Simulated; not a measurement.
**Magnetic state of 1 ML Co on W(110), 3 substrate layers from several starts**

Does 1 ML Co on W(110), 3 substrate layers prefer parallel or opposed moments?

Program: an electronic-structure code. Level of theory: PBE; plane-wave spin-polarised DFT, collinear, PAW, self-consistent single point; PAW set soft_1. Results are calculated unless marked as measured.

## Step 1: The starting structure

The cell holds 4 atoms: 3 W and 1 Co. Cell: a = 2.741 Å, b = 2.741 Å, c = 20.564 Å, α = 90.0°, β = 90.0°, γ = 109.5°. pseudomorphic film on a typed substrate lattice, hard-sphere layer spacings, unrelaxed, 14 A of vacuum. Vacuum lies along c.

As a file:

```cif
data_structure
_symmetry_space_group_name_H-M 'P 1'
_symmetry_Int_Tables_number 1
_cell_length_a 2.7407
_cell_length_b 2.7407
_cell_length_c 20.5642
_cell_angle_alpha 90.000
_cell_angle_beta 90.000
_cell_angle_gamma 109.471
_cell_volume 145.63
loop_
_atom_site_label
_atom_site_type_symbol
_atom_site_fract_x
_atom_site_fract_y
_atom_site_fract_z
_atom_site_occupancy
W1 W 0.00000 0.00000 0.34040 1
W2 W 0.50000 0.50000 0.44922 1
W3 W 0.00000 0.00000 0.55803 1
Co4 Co 0.50000 0.50000 0.65960 1
```

## Step 2: Order 1, typed as ferro +

The first start has every moment pointing the same way.

Input file input.yaml:

```yaml
crystal:
  lattice:
    - [1.582345, -2.237774, 0.0]
    - [1.582345, 2.237774, 0.0]
    - [0.0, 0.0, 20.564189]
  atoms:
    - { symbol: W, position: [0.0, 0.0, 0.340398] }
    - { symbol: W, position: [0.5, 0.5, 0.449217] }
    - { symbol: W, position: [0.0, 0.0, 0.558035] }
    - { symbol: Co, position: [0.5, 0.5, 0.659602], spin: 2.0 }
magnetization:
  spin_polarized: true
kpoints:
  mp_grid: { grid: [18, 18, 1] }
hamiltonian:
  xc: pbe
  pseudopotentials: { kind: paw, paw: { folder: soft_1 } }
scf:
  occupations: { method: fermi_dirac, width: 0.1 }
  lower_state_search: "off"
checkpoint:
  write: ground.run
  compress: false
  write_wavefunctions: false
  write_every: 100000
```

Launch:

```sh
dft run input.yaml --threads 4 --pin off --max-ram 8192MiB --backend cpu --events-out ev --progress --plain --runs-dir out
```

Numbers of over 12 decimals in the logs are rounded to 6 here.

The program printed:

```text
Engine: dft, aarch64-unknown-linux-gnu
Pseudopotentials: kind: paw
Pseudopotential: W, paw, valence charge 14, recommended cutoff 420 eV (normal), soft_1/W.paw
Pseudopotential: Co, paw, valence charge 17, recommended cutoff 420 eV (normal), soft_1/Co.paw
Functional definition: PBE
  parameter kappa = 0.804
  parameter beta = 0.066725
  exchange = pbe_x(kappa = kappa, mu = beta*pi^2/3)
  correlation = pbe_c(beta = beta)
Crystal: 4 atoms, lattice volume = 145.633 Å³
Basis set: ecut = 420 eV, 2879 PW (Γ)
Bands: 37, of which v1, the nominal top of the filled ones, is band 30 counted from 1 (29 counted from 0)
Symmetry: 4 space group operations
Space group: Cmm2 (ITA 35), of the structure as read, at distance tolerance 5.3e-5 Å
Magnetic group: BNS 35.165 (UNI 263), of the structure as read, at distance tolerance 5.3e-5 Å
k-points: 91 of 324
Non-local potential: W, projectors of the file, l = 0: 3, l = 1: 2, l = 2: 2, l = 3: 1
Non-local potential: Co, projectors of the file, l = 0: 3, l = 1: 2, l = 2: 3, l = 3: 1
PAW form: soft (Blöchl's): semilocal exchange-correlation on the pseudo side does not see the compensation charge
PAW one-centre angular grid: W, 590 points (default); XC on 64 Gauss nodes
PAW one-centre angular grid: Co, 590 points (default); XC on 64 Gauss nodes
Initial density: superposition of atomic densities (neutral atoms: chi_scale 0, normalization atom)
Starting moments: Σ|m| = 2 μB on 1 of 4 sites
Initial wavefunctions: pseudopotential atomic-orbital guess
Functional: x = pbe(κ = 0.804, μ = 0.219515), c = pbe(β = 0.066725)
SCF iter   1: F=—  HF=-36283.125608 eV  |F-HF|=—  |Δ(HF+E_count)|=         —  Δρ=9.94e-2 (↑2.81e-2 ↓9.94e-2)  dr2=6.10e1  dr2_m=2.20e0  M=0.829 μB ∫|m|=0.920 μB  β_m=0.30  ethr=3.10e-3  ⟨swp⟩=7.7  Hψ=30038  notcnv=0
preconditioner: auto → LDOS  [metal: Δε(μ)=0.003 eV  Ē_g=5.084 eV  σ=0.100 eV  W_gap=0.01  n_scr=14 (ndim 8)  ℏωp=16.0 eV  f_vac=0.495  D(μ)=3.84/eV (n_scr^D=14)]
spin=Collinear: LDOS preconditioning applied to the charge; magnetization (m = ρ↑ − ρ↓) channel mixes plain (no charge-response kernel on spin).
SCF iter   2: F=—  HF=-36281.709184 eV  |F-HF|=—  |Δ(HF+E_count)|=    1.42e0  Δρ=6.21e-2 (↑2.03e-2 ↓6.21e-2)  dr2=3.49e1  dr2_m=7.44e-1  M=0.897 μB ∫|m|=1.001 μB  β_m=0.30  ethr=3.10e-3  ⟨swp⟩=2.3  Hψ=11512  notcnv=0  defer=16
SCF iter   3: F=—  HF=-36280.984115 eV  |F-HF|=—  |Δ(HF+E_count)|=   7.25e-1  Δρ=9.57e-3 (↑9.57e-3 ↓9.56e-3)  dr2=3.72e0  dr2_m=1.19e-2  M=1.304 μB ∫|m|=1.416 μB  β_m=1.00  ethr=3.10e-3  ⟨swp⟩=4.3  Hψ=15679  notcnv=0  defer=16
SCF iter   4: F=—  HF=-36280.960632 eV  |F-HF|=—  |Δ(HF+E_count)|=   2.35e-2  Δρ=1.27e-2 (↑1.27e-2 ↓1.22e-2)  dr2=1.67e0  dr2_m=2.27e-3  M=1.249 μB ∫|m|=1.434 μB  β_m=0.30  ethr=3.10e-3  ⟨swp⟩=2.2  Hψ=10163  notcnv=0  defer=15
SCF iter   5: F=—  HF=-36280.958055 eV  |F-HF|=—  |Δ(HF+E_count)|=   2.58e-3  Δρ=1.55e-2 (↑6.98e-3 ↓1.55e-2)  dr2=5.32e-1  dr2_m=1.59e-1  M=1.528 μB ∫|m|=1.709 μB  β_m=1.00  ethr=2.83e-3  ⟨swp⟩=2.0  Hψ=7481  notcnv=0  defer=12
SCF iter   6: F=—  HF=-36280.939976 eV  |F-HF|=—  |Δ(HF+E_count)|=   1.81e-2  Δρ=6.21e-3 (↑1.51e-3 ↓6.21e-3)  dr2=1.95e-1  dr2_m=9.45e-3  M=1.595 μB ∫|m|=1.793 μB  β_m=1.00  ethr=9.02e-4  ⟨swp⟩=1.5  Hψ=7847  notcnv=0  defer=10
SCF iter   7: F=—  HF=-36280.957084 eV  |F-HF|=—  |Δ(HF+E_count)|=   1.71e-2  Δρ=4.27e-3 (↑1.62e-3 ↓4.27e-3)  dr2=1.25e-1  dr2_m=2.92e-3  M=1.632 μB ∫|m|=1.838 μB  β_m=0.30  ethr=3.30e-4  ⟨swp⟩=1.3  Hψ=7249  notcnv=0  defer=10
Mixer restart at iter 7: flushing history
spin-set hold released at iteration 7 (site moments contracting): the magnetisation degrees of freedom join the quasi-Newton model from the next iteration; the mixer history was flushed
SCF iter   8: F=—  HF=-36280.982738 eV  |F-HF|=—  |Δ(HF+E_count)|=   2.57e-2  Δρ=5.69e-3 (↑9.69e-4 ↓5.69e-3)  dr2=1.78e-1  dr2_m=9.52e-3  M=1.673 μB ∫|m|=1.883 μB  β_m=0.65  ethr=2.12e-4  ⟨swp⟩=1.3  Hψ=7178  notcnv=0  defer=10
SCF iter   9: F=—  HF=-36281.007172 eV  |F-HF|=—  |Δ(HF+E_count)|=   2.44e-2  Δρ=7.38e-3 (↑9.45e-4 ↓7.38e-3)  dr2=2.66e-1  dr2_m=2.03e-2  M=1.743 μB ∫|m|=1.958 μB  β_m=0.70  ethr=2.12e-4  ⟨swp⟩=1.5  Hψ=6998  notcnv=0  defer=10
[...]
SCF iter  12: F=—  HF=-36281.010923 eV  |F-HF|=—  |Δ(HF+E_count)|=   1.32e-3  Δρ=1.15e-3 (↑3.05e-4 ↓1.15e-3)  dr2=1.18e-3  dr2_m=6.68e-4  M=1.759 μB ∫|m|=1.992 μB  β_m=0.82  ethr=4.71e-5  ⟨swp⟩=2.0  Hψ=7953  notcnv=0  defer=10
SCF iter  13: F=—  HF=-36281.011100 eV  |F-HF|=—  |Δ(HF+E_count)|=   1.77e-4  Δρ=1.50e-4 (↑8.63e-5 ↓1.50e-4)  dr2=4.11e-5  dr2_m=1.15e-5  M=1.758 μB ∫|m|=1.992 μB  β_m=0.83  ethr=2.00e-6  ⟨swp⟩=2.2  Hψ=8829  notcnv=0  defer=10
SCF iter  14: F=—  HF=-36281.011123 eV  |F-HF|=—  |Δ(HF+E_count)|=   2.27e-5  Δρ=7.70e-5 (↑2.07e-5 ↓7.70e-5)  dr2=1.02e-5  dr2_m=2.21e-6  M=1.755 μB ∫|m|=1.991 μB  β_m=0.87  ethr=6.96e-8  ⟨swp⟩=2.5  Hψ=12993  notcnv=0  defer=10
SCF iter  15: F=—  HF=-36281.011127 eV  |F-HF|=—  |Δ(HF+E_count)|=   4.74e-6  Δρ=5.61e-5 (↑1.11e-5 ↓5.61e-5)  dr2=9.18e-6  dr2_m=1.11e-6  M=1.755 μB ∫|m|=1.991 μB  β_m=0.81  ethr=1.74e-8  ⟨swp⟩=2.8  Hψ=12819  notcnv=0  defer=10
SCF iter  16: F=—  HF=-36281.011128 eV  |F-HF|=—  |Δ(HF+E_count)|=   1.11e-6  Δρ=1.61e-5 (↑9.54e-6 ↓1.61e-5)  dr2=6.98e-7  dr2_m=1.66e-7  M=1.755 μB ∫|m|=1.991 μB  β_m=0.81  ethr=1.56e-8  ⟨swp⟩=2.0  Hψ=8985  notcnv=0  defer=10
iter 17 did not close the SCF: its close was put off for a magnetic moment that had not settled (scf_convergence_deferred on its scf_iter line)
SCF iter  17: F=-36281.011129 eV  HF=-36281.011129 eV  |F-HF|=3.77e-8  |Δ(HF+E_count)|=   2.90e-7  Δρ=7.34e-6 (↑2.80e-6 ↓7.34e-6)  dr2=9.47e-8  dr2_m=1.83e-8  M=1.754 μB ∫|m|=1.990 μB  β_m=0.86  ethr=1.69e-10  ⟨swp⟩=1.9  Hψ=22663  notcnv=0
iter 18 did not close the SCF: its close was put off for a magnetic moment that had not settled (scf_convergence_deferred on its scf_iter line)
SCF iter  18: F=-36281.011129 eV  HF=-36281.011129 eV  |F-HF|=6.85e-8  |Δ(HF+E_count)|=   7.00e-8  Δρ=6.77e-6 (↑1.88e-6 ↓6.77e-6)  dr2=9.48e-8  dr2_m=1.96e-8  M=1.754 μB ∫|m|=1.990 μB  β_m=0.87  ethr=1.61e-10  ⟨swp⟩=1.0  Hψ=20041  notcnv=0
SCF iter  19: F=-36281.011129 eV  HF=-36281.011129 eV  |F-HF|=2.81e-8  |Δ(HF+E_count)|=   2.17e-8  Δρ=2.55e-6 (↑2.01e-6 ↓2.55e-6)  dr2=3.47e-8  dr2_m=4.12e-9  M=1.754 μB ∫|m|=1.990 μB  ethr=1.61e-10  ⟨swp⟩=1.0  Hψ=17837  notcnv=0
SCF 1 converged in 19 iterations: F = -36281.011129 eV  dr2 = 3.47e-8
  greatest PAW one-centre occupation: 1.001 electrons in one spin orbital (limit 2), on the Co atom at site 3 (counted from 0), in its partial waves of l = 1
SCF converged after 19 iterations
Magnetization: 1.7543 μB (30.3772 up, 28.6228 down)
Absolute magnetization: 1.9930 μB (∫|ρ↑−ρ↓|, with the PAW one-centre terms)
Spin contamination: 0.1966 ħ² per cell (⟨S²⟩ above its minimum at these occupations)
Per-site moments (μB) at R_I (Å): [(0.010275, 1.130540), (0.00260964, 1.130533), (0.035119, 1.080895), (1.740230, 1.080895)]
Free energy (F): -36281.011129 eV
Harris-Foulkes:  -36281.011129 eV  (|F-HF|=2.81e-8)
Internal energy: -36280.856478 eV  (E = F + TS)
E sigma→0 (E₀):  -36280.933803 eV
Entropy (-TS):   -0.154651 eV (-38.663 meV/atom)
Fermi energy:    6.019981 eV
--- Per-component energies (eV) ---
  E_band       = -1388.888241
  E_kinetic    = 1547.635024
  E_local      = -55409.704233  (includes V_loc(G=0)·N_el)
  E_nonlocal   = 361.800310
  E_hartree    = 26980.940683
  E_xc         = -889.193103
  E_vxc        = -804.423344  (∫ρ·V_xc dr)
  E_paw        = -27307.469156  (= ΣΔE_a)
  E_vpaw       = -1046.075551  (= ΣTr[D̂ρ^β])
  E_aug_tail   = 0.000427  (compensation charges beyond the density's cutoff)
  E_ewald      = 18435.133569
  E_smearing   = -0.154651  (= −TS)
  E_closure    = -0.000000  (closes the sum)
  Σ components = -36281.011129   (vs F -36281.011129, Δ=0.00e0)
```

It took 44 s on 4 threads of Arm Neoverse V1, shared host; peak memory 0.87 GiB; 2.9 min of CPU time.

Site moment by atom:

| atom | site moment (μB) |
| --- | --- |
| W1 | 0.01 |
| W2 | 0.00 |
| W3 | 0.04 |
| Co4 | 1.74 |

The run ends ferromagnetic, with moments up to 1.74 μB.

## Step 3: Start 2: antiferro q=(1/2,1/2,0) +−

Wavevectors q are in fractions of the reciprocal vectors of the first cell as typed.

Now an order with opposed moments, at the same cutoff and smearing.

The cell is doubled to 8 atoms to hold this order.

input.yaml, the sections that differ from step 2:

```yaml
crystal:
  lattice:
    - [3.16469, -4.475548, 0.0]
    - [3.16469, 0.0, 0.0]
    - [0.0, 0.0, 20.564189]
  atoms:
    - { symbol: W, position: [0.0, 0.0, 0.340398] }
    - { symbol: W, position: [0.5, 0.0, 0.340398] }
    - { symbol: W, position: [0.0, 0.5, 0.449217] }
    - { symbol: W, position: [0.5, 0.5, 0.449217] }
    - { symbol: W, position: [0.0, 0.0, 0.558035] }
    - { symbol: W, position: [0.5, 0.0, 0.558035] }
    - { symbol: Co, position: [0.0, 0.5, 0.659602], spin: 2.0 }
    - { symbol: Co, position: [0.5, 0.5, 0.659602], spin: -2.0 }
kpoints:
  mp_grid: { grid: [9, 18, 1] }
# magnetization, hamiltonian, scf, checkpoint: as in step 2
```

The program printed:

```text
[...]
Crystal: 8 atoms, lattice volume = 291.265 Å³
Basis set: ecut = 420 eV, 5701 PW (Γ)
Bands: 74, of which v1, the nominal top of the filled ones, is band 59 counted from 1 (58 counted from 0)
Symmetry: 4 space group operations
[...]
k-points: 50 of 162
[...]
Starting moments: Σ|m| = 4 μB on 2 of 8 sites
Starting magnetic order: antiferromagnet; a translation exchanges its spin sublattices: spin-degenerate at every k-point
[...]
SCF iter   1: F=—  HF=-72566.297675 eV  |F-HF|=—  |Δ(HF+E_count)|=         —  Δρ=7.39e-2 (↑7.39e-2 ↓7.39e-2)  dr2=1.22e2  dr2_m=4.54e0  M=0.000 μB ∫|m|=1.779 μB  β_m=0.30  ethr=3.10e-3  ⟨swp⟩=8.0  Hψ=15882  notcnv=0  defer=10
[...]
SCF iter  21: F=-72561.869779 eV  HF=-72561.869779 eV  |F-HF|=1.24e-8  |Δ(HF+E_count)|=   6.64e-8  Δρ=1.12e-6 (↑1.12e-6 ↓1.12e-6)  dr2=1.42e-8  dr2_m=7.88e-10  M=0.000 μB ∫|m|=3.545 μB  ethr=8.47e-11  ⟨swp⟩=1.3  Hψ=8041  notcnv=0
SCF 1 converged in 21 iterations: F = -72561.869779 eV  dr2 = 1.42e-8
[...]
SCF converged after 21 iterations
Magnetization: 0.0000 μB (59.0000 up, 59.0000 down)
Absolute magnetization: 3.5513 μB (∫|ρ↑−ρ↓|, with the PAW one-centre terms)
[...]
Per-site moments (μB) at R_I (Å): [(-0.060748, 1.130540), (0.060748, 1.130540), (0.011621, 1.130533), (-0.011621, 1.130533), (-0.00880175, 1.080895), (0.00880175, 1.080895), (1.495045, 1.080895), (-1.495045, 1.080895)]
Free energy (F): -72561.869779 eV
[...]
Internal energy: -72561.573899 eV  (E = F + TS)
E sigma→0 (E₀):  -72561.721839 eV
Entropy (-TS):   -0.295881 eV (-36.985 meV/atom)
Fermi energy:    6.023357 eV
[...]
```

Wall time 50 s (4 threads); peak memory 1.5 GiB; 3.3 min of CPU time.

Site moment by atom:

| atom | site moment (μB) |
| --- | --- |
| W1 | -0.06 |
| W2 | 0.06 |
| W3 | 0.01 |
| W4 | -0.01 |
| W5 | -0.01 |
| W6 | 0.01 |
| Co7 | 1.50 |
| Co8 | -1.50 |

The run ends antiferromagnetic, with moments up to 1.50 μB, 19.1 meV an atom above the first run in free energy.

## Step 4: Order 3, typed as antiferro q=(0,1/2,0) +−

A self-consistent run from these starting moments shows which magnetic state they lead to.

The cell is doubled to 8 atoms to hold this order.

This run holds the same structure in another cell (a 5.481 → 2.741 Å, b 3.165 → 5.481 Å, γ 54.7 → 109.5°).

input.yaml, the sections that differ from step 3:

```yaml
crystal:
  lattice:
    - [1.582345, -2.237774, 0.0]
    - [3.16469, 4.475548, 0.0]
    - [0.0, 0.0, 20.564189]
  atoms:
    - { symbol: W, position: [0.0, 0.0, 0.340398] }
    - { symbol: W, position: [0.0, 0.5, 0.340398] }
    - { symbol: W, position: [0.5, 0.25, 0.449217] }
    - { symbol: W, position: [0.5, 0.75, 0.449217] }
    - { symbol: W, position: [0.0, 0.0, 0.558035] }
    - { symbol: W, position: [0.0, 0.5, 0.558035] }
    - { symbol: Co, position: [0.5, 0.25, 0.659602], spin: 2.0 }
    - { symbol: Co, position: [0.5, 0.75, 0.659602], spin: -2.0 }
kpoints:
  mp_grid: { grid: [18, 9, 1] }
# magnetization, hamiltonian, scf, checkpoint: as in step 3
```

The program printed:

```text
[...]
Crystal: 8 atoms, lattice volume = 291.265 Å³
Basis set: ecut = 420 eV, 5721 PW (Γ)
Bands: 74, of which v1, the nominal top of the filled ones, is band 59 counted from 1 (58 counted from 0)
Symmetry: 2 space group operations
[...]
k-points: 82 of 162
[...]
Starting moments: Σ|m| = 4 μB on 2 of 8 sites
[...]
Free energy (F): -72561.949837 eV
[...]
Internal energy: -72561.647604 eV  (E = F + TS)
E sigma→0 (E₀):  -72561.798721 eV
Entropy (-TS):   -0.302233 eV (-37.779 meV/atom)
Fermi energy:    6.031910 eV
[...]
[key lines of the parts left out:]
SCF converged after 21 iterations
Magnetization: 0.0000 μB (59.0000 up, 59.0000 down)
```

It took 73 s on 4 threads; peak memory 2 GiB; 4.8 min of CPU time.

Site moment by atom:

| atom | site moment (μB) |
| --- | --- |
| W1 | 0.00 |
| W2 | 0.00 |
| W3 | -0.01 |
| W4 | 0.01 |
| W5 | 0.00 |
| W6 | 0.00 |
| Co7 | 1.65 |
| Co8 | -1.65 |

The run ends antiferromagnetic, with moments up to 1.65 μB, 9.05 meV an atom above the first run in free energy.

## Step 5: Ranking

Lowest of the starts tried; no proof of the ground state. Ranking, by row:

| typed order | final state | order kept | energy over the lowest (meV an atom) | energy (meV a magnetic atom) | largest moment (μB) | net moment (μB a cell) | atoms |
| --- | --- | --- | --- | --- | --- | --- | --- |
| ferro + | ferromagnetic | yes | 0 | 0 | 1.74 | 1.754 | 4 |
| antiferro q=(0,1/2,0) +- | antiferromagnetic | yes | 9.053 | 36.21 | 1.655 | 0 | 8 |
| antiferro q=(1/2,1/2,0) +- | antiferromagnetic | yes | 19.06 | 76.24 | 1.495 | 0 | 8 |

## Step 6: Do the couplings give these energies?

Couplings from a run on the lowest state (constrained moments), for some of the shells:

| pair | distance (Å) | mean J (meV) | range within the shell (meV) |
| --- | --- | --- | --- |
| Co–Co | 2.74 | 10.3 | 0 |
| Co–Co | 3.16 | -4.74 | 0 |
| Co–Co | 4.48 | -0.429 | 0 |
| Co–Co | 5.25 | 0.0518 | 0 |
| Co–Co | 5.48 | -0.658 | 0 |
| Co–Co | 6.33 | 0.720 | 0 |
| Co–Co | 6.90 | 0.154 | 0 |
| Co–Co | 7.75 | 0.0596 | 0 |

With E = −Σ J e·e over ordered pairs, summed pair by pair out to 8.95 Å, the orders cost (meV a magnetic atom):

| typed order | self-consistent | from the couplings |
| --- | --- | --- |
| ferro + | 0.0 | 0.0 |
| antiferro q=(0,1/2,0) +- | 36.2 | 21.6 |
| antiferro q=(1/2,1/2,0) +- | 76.2 | 83.6 |

## Step 7: What came out

```yaml
lowest_state_found: ferromagnetic (typed ferro +)
largest_site_moment_in_that_state: 1.74 μB
net_moment_a_cell_in_that_state: 1.75 μB
next_state: antiferromagnetic, 36.2 meV a magnetic atom higher
```

In words: Of the runs that finished, the ferromagnetic state from the start «ferro +» lies lowest, with moments up to 1.74 μB, 36 meV a magnetic atom below the next, an antiferromagnetic state. The couplings rank the orders as the self-consistent runs do; the largest miss is 14.6 meV, on an order at 36.2 meV.

What this leaves open: Only free energies at a smearing of 0.1 eV are compared; with states at the Fermi level the differences shift at zero width. Only the starts of this study were tried, which is no proof of the ground state: further patterns and wavevectors are not in the ranking. The program's own search for lower states was off in the run that this rests on.

[Logs and program files are shortened in this print: banners, set-up blocks, solver, clock and traceback lines can be left out without a mark of their own.]

[Logs are printed without paths, hosts, clocks, repeated set-up lines and the standing remarks that a program may print on its own settings, such as how far it seeks lower states.]

[Hosts, paths, dates, database ids (printed as entryN), source tags and the programs' standing remarks are cut or masked in the printed files.]

[Where a cell is said to come from a database of computed structures, the database is the Materials Project.]
